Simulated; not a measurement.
# Calculated records

Some values are withheld and marked by numbers in brackets.

## How Cu(110) screens a field

The cell holds 6 atoms: 6 Cu. Cell: a = 3.610 Å, b = 2.553 Å, c = 24.382 Å, α = 90.0°, β = 90.0°, γ = 90.0°. Vacuum lies along c.

| Quantity | Value |
| --- | --- |
| method | plane-wave DFT, PBE, built-in PAW (and 1 further level or step) |
| program | unnamed code |
| settings of one run | cutoff 420 eV, 14×20×1 k-mesh, Fermi-Dirac occupations, smearing width 0.1 eV, metal Cu, face 110, 6 layers |
| cost | 10 runs, 16 min in all on 4 threads of AMD EPYC 7R43, shared host (the runs of this entry) |
| notes | The program’s warnings: xc potential rough in thin density. The atoms are held at bulk positions with the tabulated experimental lattice constant. |
| work function | 4.42 eV |
| image plane, upper face | [1] |
| induced electrons on the upper face over ε₀E | -0.999 |
| equivalent conductor thickness p/(ε₀AE) | 9.28 Å |

Q: Give the missing entries.

[1] image plane, upper face (Cu(110)): 1.45 Å. The induced charge has its centre 1.45 Å outside the outermost atoms; this is the plane from which a capacitor's gap or an image potential counts.

[Hosts, paths, dates, database ids (printed as entryN), source tags and the programs' standing remarks are cut or masked in the printed files.]

[Maps of the electrostatic potential energy from the program leave out the sawtooth potential of an applied field or a dipole correction, so their vacuum need not be flat; planar profiles and work functions include it.]
